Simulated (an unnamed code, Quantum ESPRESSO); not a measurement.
# Charging germanene, 1 layer, part 2 of 5

Aim: potential against charge for germanene, 1 layer facing a metal electrode, and the capacitance that follows.

Quantum ESPRESSO 7.5; plane-wave DFT, PBE, GBRV ultrasoft pseudopotentials; geometry by the unnamed code with PAW datasets.

So far: Set-up; Relaxation with the unnamed code.

## (3) SCF with pw.x: charge -0.0428 e

ESM with bc3 puts vacuum below and a metal electrode at the cell's upper end, z = c/2, which holds the counter charge and sets the zero of potential. tot_charge counts missing electrons, so a negative value adds electrons. The energies and forces that the log prints for charged cells are not used here.

Level of this step: plane-wave DFT, PBE, GBRV ultrasoft pseudopotentials (Quantum ESPRESSO 7.5).

File q0.in:

```
&control
  prefix = 'q0'
  outdir = './out'
  pseudo_dir = './pseudo'
  calculation = 'scf'
  tprnfor = .true.
/
&system
  ibrav = 0
  nat = 2
  ntyp = 1
  ecutwfc = 40
  ecutrho = 200
  occupations = 'smearing'
  smearing = 'fd'
  degauss = 0.004
  assume_isolated = 'esm'
  esm_bc = 'bc3'
  tot_charge = -0.0428
/
&electrons
  conv_thr = 1e-08
  mixing_beta = 0.4
  electron_maxstep = 120
  mixing_mode = 'local-TF'
/
ATOMIC_SPECIES
  Ge  72.6300  ge_pbe_v1.4.uspp.F.UPF
CELL_PARAMETERS angstrom
  4.04287452510775 -0.00000000000000 -0.00000000000000
  -2.02143726255388 3.50123204305626 -0.00000000000000
  -0.00000000000000 -0.00000000000000 16.69000000000000
ATOMIC_POSITIONS crystal
  Ge  0.666666666667 0.333333333333 0.039589005395
  Ge  0.333333333333 0.666666666667 0.080243229477
K_POINTS automatic
  54 54 1 0 0 0
```

The run is started by

```sh
$ OMP_NUM_THREADS=1 mpirun -n 8 pw.x -nk 8 -in q0.in > q0.out
```

The log of the run:

```text
Program PWSCF v.7.5 starts
[citation notice left out]

     Parallel version (MPI & OpenMP), running on       8 processor cores
     Number of MPI processes:                 8
     Threads/MPI process:                     1

     MPI processes distributed on     1 nodes
[...]
Current dimensions of program PWSCF are:
     Max number of different atomic species (ntypx) = 10
     Max number of k-points (npk) =  40000
     Max angular momentum in pseudopotentials (lmaxx) =  4
     Message from routine setup:
     using ibrav=0 with symmetry is DISCOURAGED, use correct ibrav instead

     K-points division:     npool     =       8
     Subspace diagonalization in iterative solution of the eigenvalue problem:
     a serial algorithm will be used

     G-vector sticks info
     --------------------
     sticks:   dense  smooth     PW     G-vecs:    dense   smooth      PW
     Sum         805     649    199                76041    54655    8775

     Using Slab Decomposition

     bravais-lattice index     =            0
     lattice parameter (alat)  =       7.6399  a.u.
     unit-cell volume          =    1594.2782 (a.u.)^3
     number of atoms/cell      =            2
     number of atomic types    =            1
     number of electrons       =        28.04
     number of Kohn-Sham states=           18
     kinetic-energy cutoff     =      40.0000  Ry
     charge density cutoff     =     200.0000  Ry
     scf convergence threshold =      1.0E-08
     mixing beta               =       0.4000
     number of iterations used =            8  local-TF  mixing
     Exchange-correlation=  SLA  PW   PBX  PBC
                           (   1   4   3   4   0   0   0)

     Effective Screening Medium Method
     =================================
     Boundary Conditions: Vacuum-Slab-Metal
     total charge in unit cell        =  -0.0428
     grid points for fit at edges     =        4

     celldm(1)=   7.639926  celldm(2)=   0.000000  celldm(3)=   0.000000
     celldm(4)=   0.000000  celldm(5)=   0.000000  celldm(6)=   0.000000

     crystal axes: (cart. coord. in units of alat)
               a(1) = (   1.000000  -0.000000  -0.000000 )
               a(2) = (  -0.500000   0.866025  -0.000000 )
               a(3) = (  -0.000000  -0.000000   4.128251 )

     reciprocal axes: (cart. coord. in units 2 pi/alat)
               b(1) = (  1.000000  0.577350  0.000000 )
               b(2) = (  0.000000  1.154701  0.000000 )
               b(3) = (  0.000000  0.000000  0.242233 )

     PseudoPot. # 1 for Ge read from file:
     ./pseudo/ge_pbe_v1.4.uspp.F.UPF
     Pseudo is Ultrasoft + core correction, Zval = 14.0
     Generated by new atomic code, or converted to UPF format
     Using radial grid of  873 points,  6 beta functions with:
                l(1) =   0
                l(2) =   0
                l(3) =   1
                l(4) =   1
                l(5) =   2
                l(6) =   2
     Q(r) pseudized with  8 coefficients,  rinner =    1.400   1.400   1.400
                                                       1.400   1.400

     atomic species   valence    mass     pseudopotential
     Ge               14.00    72.63000     Ge( 1.00)

      6 Sym. Ops. (no inversion) found

   Cartesian axes

     site n.     atom                  positions (alat units)
         1        Ge     tau(   1) = (   0.5000000   0.2886751   0.1634333  )
         2        Ge     tau(   2) = (  -0.0000000   0.5773503   0.3312642  )

     number of k points=   271  Fermi-Dirac smearing, width (Ry)=  0.0040

     Number of k-points >= 100: set verbosity='high' to print them.

     Dense  grid:    76041 G-vectors     FFT dimensions: (  36,  36, 144)

     Smooth grid:    54655 G-vectors     FFT dimensions: (  32,  32, 128)

     Initial potential from superposition of free atoms

     starting charge      27.9983, renormalised to      28.0428

     negative rho (up, down):  2.819E-04 0.000E+00
     Starting wfcs are   18 randomized atomic wfcs

     Self-consistent Calculation

     iteration #  1     ecut=    40.00 Ry     beta= 0.40
     Davidson diagonalization with overlap
     ethr =  1.00E-02,  avg # of iterations =  7.0

     Threshold (ethr) on eigenvalues was too large:
     Diagonalizing with lowered threshold

     Davidson diagonalization with overlap
     c_bands:  1 eigenvalues not converged
     c_bands:  1 eigenvalues not converged
     c_bands:  1 eigenvalues not converged
     c_bands:  1 eigenvalues not converged
     c_bands:  1 eigenvalues not converged
     c_bands:  1 eigenvalues not converged
     c_bands:  1 eigenvalues not converged
     c_bands:  1 eigenvalues not converged
     c_bands:  1 eigenvalues not converged
     c_bands:  1 eigenvalues not converged
     c_bands:  1 eigenvalues not converged
     c_bands:  1 eigenvalues not converged
     c_bands:  1 eigenvalues not converged
     c_bands:  1 eigenvalues not converged
     c_bands:  1 eigenvalues not converged
     c_bands:  1 eigenvalues not converged
     c_bands:  1 eigenvalues not converged
     c_bands:  1 eigenvalues not converged
     c_bands:  1 eigenvalues not converged
     c_bands:  2 eigenvalues not converged
     c_bands:  1 eigenvalues not converged
     c_bands:  1 eigenvalues not converged
     c_bands:  1 eigenvalues not converged
     c_bands:  1 eigenvalues not converged
     c_bands:  1 eigenvalues not converged
     c_bands:  1 eigenvalues not converged
     c_bands:  1 eigenvalues not converged
     c_bands:  1 eigenvalues not converged
     c_bands:  1 eigenvalues not converged
     c_bands:  1 eigenvalues not converged
     ethr =  8.88E-05,  avg # of iterations = 19.2

     negative rho (up, down):  1.355E-06 0.000E+00

     total energy              =    -427.24423469 Ry
     estimated scf accuracy    <       0.04252711 Ry

     iteration #  2     ecut=    40.00 Ry     beta= 0.40
[...]
c_bands:  2 eigenvalues not converged
     c_bands:  2 eigenvalues not converged
     c_bands:  2 eigenvalues not converged
[...]
negative rho (up, down):  9.039E-07 0.000E+00

[...]
total energy              =    -427.23692742 Ry
     estimated scf accuracy    <       0.02403977 Ry

     iteration #  3     ecut=    40.00 Ry     beta= 0.40
[...]
c_bands:  2 eigenvalues not converged
     c_bands:  2 eigenvalues not converged
     c_bands:  2 eigenvalues not converged
     c_bands:  2 eigenvalues not converged
     c_bands:  2 eigenvalues not converged
     c_bands:  2 eigenvalues not converged
     c_bands:  2 eigenvalues not converged
     c_bands:  3 eigenvalues not converged
     c_bands:  2 eigenvalues not converged
     c_bands:  3 eigenvalues not converged
     c_bands:  3 eigenvalues not converged
     c_bands:  3 eigenvalues not converged
     c_bands:  3 eigenvalues not converged
[...]
total energy              =    -427.23963810 Ry
     estimated scf accuracy    <       0.00104272 Ry

     iteration #  5     ecut=    40.00 Ry     beta= 0.40
[...]
c_bands:  2 eigenvalues not converged
     c_bands:  1 eigenvalues not converged
     c_bands:  1 eigenvalues not converged
     c_bands:  1 eigenvalues not converged
     c_bands:  1 eigenvalues not converged
     c_bands:  1 eigenvalues not converged
     c_bands:  1 eigenvalues not converged
     c_bands:  3 eigenvalues not converged
     c_bands:  2 eigenvalues not converged
     c_bands:  2 eigenvalues not converged
     c_bands:  3 eigenvalues not converged
     c_bands:  3 eigenvalues not converged
     c_bands:  2 eigenvalues not converged
     c_bands:  2 eigenvalues not converged
     c_bands:  1 eigenvalues not converged
     c_bands:  1 eigenvalues not converged
     c_bands:  1 eigenvalues not converged
     c_bands:  1 eigenvalues not converged
     c_bands:  1 eigenvalues not converged
     c_bands:  2 eigenvalues not converged
     c_bands:  2 eigenvalues not converged
     c_bands:  1 eigenvalues not converged
     c_bands:  1 eigenvalues not converged
     c_bands:  1 eigenvalues not converged
     c_bands:  1 eigenvalues not converged
     c_bands:  1 eigenvalues not converged
     c_bands:  1 eigenvalues not converged
     c_bands:  2 eigenvalues not converged
[...]
total energy              =    -427.23926165 Ry
     estimated scf accuracy    <       0.00071297 Ry

     iteration #  6     ecut=    40.00 Ry     beta= 0.40
[...]
c_bands:  1 eigenvalues not converged
     c_bands:  1 eigenvalues not converged
     c_bands:  1 eigenvalues not converged
     c_bands:  1 eigenvalues not converged
     c_bands:  2 eigenvalues not converged
     c_bands:  1 eigenvalues not converged
     c_bands:  1 eigenvalues not converged
     c_bands:  1 eigenvalues not converged
     c_bands:  1 eigenvalues not converged
     c_bands:  1 eigenvalues not converged
     c_bands:  1 eigenvalues not converged
     c_bands:  1 eigenvalues not converged
     c_bands:  1 eigenvalues not converged
     c_bands:  1 eigenvalues not converged
[...]
total energy              =    -427.23939183 Ry
     estimated scf accuracy    <       0.00029260 Ry

     iteration #  7     ecut=    40.00 Ry     beta= 0.40
[...]
c_bands:  1 eigenvalues not converged
     c_bands:  1 eigenvalues not converged
[...]
negative rho (up, down):  3.899E-07 0.000E+00

[...]
total energy              =    -427.23936784 Ry
     estimated scf accuracy    <       0.00018380 Ry

     iteration #  8     ecut=    40.00 Ry     beta= 0.40
[...]
c_bands:  1 eigenvalues not converged
     c_bands:  1 eigenvalues not converged
     c_bands:  1 eigenvalues not converged
[...]
negative rho (up, down):  1.421E-03 0.000E+00

[...]
total energy              =    -427.23956546 Ry
     estimated scf accuracy    <       0.00008723 Ry

     iteration #  9     ecut=    40.00 Ry     beta= 0.40
[...]
c_bands:  1 eigenvalues not converged
[...]
negative rho (up, down):  9.222E-04 0.000E+00

[...]
total energy              =    -427.23969376 Ry
     estimated scf accuracy    <       0.00002738 Ry

     iteration # 10     ecut=    40.00 Ry     beta= 0.40
[...]
c_bands:  1 eigenvalues not converged
[...]
negative rho (up, down):  4.568E-04 0.000E+00

[...]
total energy              =    -427.23969178 Ry
     estimated scf accuracy    <       0.00001850 Ry

     iteration # 11     ecut=    40.00 Ry     beta= 0.40
[...]
c_bands:  1 eigenvalues not converged
     c_bands:  1 eigenvalues not converged
     c_bands:  1 eigenvalues not converged
     c_bands:  1 eigenvalues not converged
[...]
negative rho (up, down):  1.350E-04 0.000E+00

[...]
total energy              =    -427.23957208 Ry
     estimated scf accuracy    <       0.00000283 Ry

     iteration # 12     ecut=    40.00 Ry     beta= 0.40
[...]
c_bands:  1 eigenvalues not converged
[...]
negative rho (up, down):  7.873E-05 0.000E+00

[...]
total energy              =    -427.23950128 Ry
     estimated scf accuracy    <       0.00000229 Ry

     iteration # 13     ecut=    40.00 Ry     beta= 0.40
[...]
negative rho (up, down):  2.364E-05 0.000E+00

[...]
total energy              =    -427.23946966 Ry
     estimated scf accuracy    <       0.00000132 Ry

     iteration # 14     ecut=    40.00 Ry     beta= 0.40
[...]
negative rho (up, down):  4.780E-05 0.000E+00

[...]
total energy              =    -427.23948924 Ry
     estimated scf accuracy    <       0.00000013 Ry

     iteration # 15     ecut=    40.00 Ry     beta= 0.40
[...]
negative rho (up, down):  5.138E-05 0.000E+00

[...]
total energy              =    -427.23949345 Ry
     estimated scf accuracy    <       0.00000005 Ry

     iteration # 16     ecut=    40.00 Ry     beta= 0.40
[...]
negative rho (up, down):  4.621E-05 0.000E+00

[...]
total energy              =    -427.23948099 Ry
     estimated scf accuracy    <       0.00000001 Ry

     iteration # 17     ecut=    40.00 Ry     beta= 0.40
[...]
negative rho (up, down):  5.456E-05 0.000E+00

[...]
End of self-consistent calculation

     Number of k-points >= 100: set verbosity='high' to print the bands.

     the Fermi energy is    -1.1475 ev

!    total energy              =    -427.23947907 Ry
     estimated scf accuracy    <          5.0E-09 Ry
     smearing contrib. (-TS)   =      -0.00020610 Ry
     internal energy E=F+TS    =    -427.23927297 Ry

     The total energy is F=E-TS. E is the sum of the following terms:
     one-electron contribution =   -5441.66408340 Ry
     hartree contribution      =    2736.98745070 Ry
     xc contribution           =    -116.47248095 Ry
     ewald contribution        =    2393.90984068 Ry

     convergence has been achieved in  17 iterations

     negative rho (up, down):  5.456E-05 0.000E+00

     Forces acting on atoms (cartesian axes, Ry/au):

     atom    1 type  1   force =    -0.00000000   -0.00000000   -0.00022619
     atom    2 type  1   force =     0.00000000    0.00000000    0.00101178

     Total force =     0.001037     Total SCF correction =     0.000365
     SCF correction compared to forces is large: reduce conv_thr to get better values

[...]
=------------------------------------------------------------------------------=
   JOB DONE.
=------------------------------------------------------------------------------=
[...]
```

Numbers from this step:

```
Fermi energy                                                   : -1.147 eV
vacuum line at the lower end of the cell, over the Fermi level : 4.202 eV
slope of the potential above                                   : -0.5478 eV/Å
vacuum line at the upper end of the cell, over the Fermi level : 1.147 eV
```

Electrostatic potential energy of an electron; zero at the Fermi level. Table of potential energy, planar mean by z:

| z (Å) | potential energy, planar mean (eV) |
| --- | --- |
| -8.0 | 4.20 |
| -7.5 | 4.20 |
| -7.0 | 4.20 |
| -6.5 | 4.20 |
| -6.0 | 4.20 |
| -5.5 | 4.20 |
| -5.0 | 4.20 |
| -4.5 | 4.20 |
| -4.0 | 4.20 |
| -3.5 | 4.20 |
| -3.0 | 4.20 |
| -2.5 | 4.20 |
| -2.0 | 4.18 |
| -1.5 | 4.10 |
| -1.0 | 3.80 |
| -0.5 | 2.69 |
| 0.0 | -1.41 |
| 0.5 | -7.39 |
| 1.0 | -11.3 |
| 1.5 | -7.40 |
| 2.0 | -1.45 |
| 2.5 | 2.60 |
| 3.0 | 3.57 |
| 3.5 | 3.65 |
| 4.0 | 3.48 |
| 4.5 | 3.24 |
| 5.0 | 2.97 |
| 5.5 | 2.70 |
| 6.0 | 2.43 |
| 6.5 | 2.16 |
| 7.0 | 1.88 |
| 7.5 | 1.61 |
| 8.0 | 1.34 |

By routine:

```csv
routine,calls
PWSCF,1
electrons,1
c_bands,18
cegterg,612
h_psi,6215
vloc_psi,6215
fftw,92844
sum_band,18
calbec,6963
h_psi:calbec,6215
add_vuspsi,6215
s_psi,6215
mix_rho,18
ffts,1974
```

The run needed 17 iterations to bring the estimated error under 1e-08 Ry.

Inside the slab this potential holds the local part of the pseudopotentials, which can be repulsive at the nuclei; only its value in the vacuum has a meaning of its own.

Gauss's law asks for a slope of 180.95 q/A = -0.547 eV/Å in the gap; the run gives -0.548.

## (4) Self-consistent run: charge -0.0214 e

The charge is stepped; where the run before has converged, its density is the start.

q1.in is the input of step 3 with these lines changed:

```diff
@@ -1,3 +1,3 @@
 &control
-  prefix = 'q0'
+  prefix = 'q1'
   outdir = './out'
@@ -18,3 +18,3 @@
   esm_bc = 'bc3'
-  tot_charge = -0.0428
+  tot_charge = -0.0214
 /
@@ -25,2 +25,3 @@
   mixing_mode = 'local-TF'
+  startingpot = 'file'
 /
```

The run is started by

```sh
$ cp -r out/q0.save out/q1.save
$ OMP_NUM_THREADS=1 mpirun -n 8 pw.x -nk 8 -in q1.in > q1.out
```

The log of the run:

```text
[banner, memory and clock lines left out]
Program PWSCF v.7.5 starts
[...]
Message from routine setup:
[...]
number of electrons       =        28.02
     number of Kohn-Sham states=           18
     kinetic-energy cutoff     =      40.0000  Ry
     charge density cutoff     =     200.0000  Ry
[...]
number of k points=   271  Fermi-Dirac smearing, width (Ry)=  0.0040
[...]
Dense  grid:    76041 G-vectors     FFT dimensions: (  36,  36, 144)
[...]
The initial density is read from file :
[...]
negative rho (up, down):  5.452E-05 0.000E+00
     Starting wfcs are   18 randomized atomic wfcs
[...]
negative rho (up, down):  1.044E-04 0.000E+00
[...]
estimated scf accuracy    <       0.00390364 Ry
[...]
negative rho (up, down):  2.161E-04 0.000E+00
[...]
estimated scf accuracy    <       0.00194532 Ry
[...]
negative rho (up, down):  1.236E-05 0.000E+00
[...]
estimated scf accuracy    <       0.00018580 Ry
[...]
negative rho (up, down):  7.538E-06 0.000E+00
[...]
estimated scf accuracy    <       0.00010211 Ry
[...]
negative rho (up, down):  5.548E-07 0.000E+00
[...]
estimated scf accuracy    <       0.00007992 Ry
[...]
negative rho (up, down):  3.851E-07 0.000E+00
[...]
estimated scf accuracy    <       0.00002245 Ry
[...]
negative rho (up, down):  4.005E-07 0.000E+00
[...]
estimated scf accuracy    <       0.00001443 Ry
[...]
negative rho (up, down):  7.617E-06 0.000E+00
[...]
estimated scf accuracy    <       0.00001325 Ry
[...]
negative rho (up, down):  3.775E-05 0.000E+00
[...]
estimated scf accuracy    <       0.00000074 Ry
[...]
negative rho (up, down):  1.133E-05 0.000E+00
[...]
estimated scf accuracy    <       0.00000057 Ry
[...]
negative rho (up, down):  3.601E-05 0.000E+00
[...]
estimated scf accuracy    <       0.00000027 Ry
[...]
negative rho (up, down):  5.164E-05 0.000E+00
[...]
estimated scf accuracy    <       0.00000042 Ry
[...]
negative rho (up, down):  5.137E-05 0.000E+00
[...]
estimated scf accuracy    <       0.00000002 Ry
[...]
negative rho (up, down):  5.106E-05 0.000E+00
[...]
estimated scf accuracy    <       0.00000001 Ry
[...]
negative rho (up, down):  5.809E-05 0.000E+00
[...]
the Fermi energy is    -2.7439 ev
!    total energy              =    -427.23642423 Ry
     estimated scf accuracy    <          8.6E-09 Ry
     smearing contrib. (-TS)   =      -0.00013187 Ry
     internal energy E=F+TS    =    -427.23629236 Ry
[...]
one-electron contribution =   -5438.52523206 Ry
     hartree contribution      =    2733.84212542 Ry
     xc contribution           =    -116.46302641 Ry
     ewald contribution        =    2393.90984068 Ry
     convergence has been achieved in  15 iterations
     negative rho (up, down):  5.809E-05 0.000E+00
[...]
Total force =     0.000527     Total SCF correction =     0.000851
[...]
```

Numbers from this step:

| Quantity | Value |
| --- | --- |
| Fermi energy | -2.744 eV |
| vacuum line at the lower end of the cell, over the Fermi level | 4.278 eV |
| slope of the potential above | -0.2739 eV/Å |
| vacuum line at the upper end of the cell, over the Fermi level | 2.744 eV |

The electrode's potential over the Fermi level goes from 1.147 to 2.744 eV, the far face's from 4.202 to 4.278 eV.

(Part 2 of 5 ends here.)

[Logs are printed without paths, hosts, clocks, repeated set-up lines and the standing remarks that a program may print on its own settings, such as how far it seeks lower states.]

[Hosts, paths, dates, database ids (printed as entryN), source tags and the programs' standing remarks are cut or masked in the printed files.]

[Maps of the electrostatic potential energy from the unnamed code leave out the sawtooth potential of an applied field or a dipole correction, so their vacuum need not be flat; planar profiles and work functions include it.]
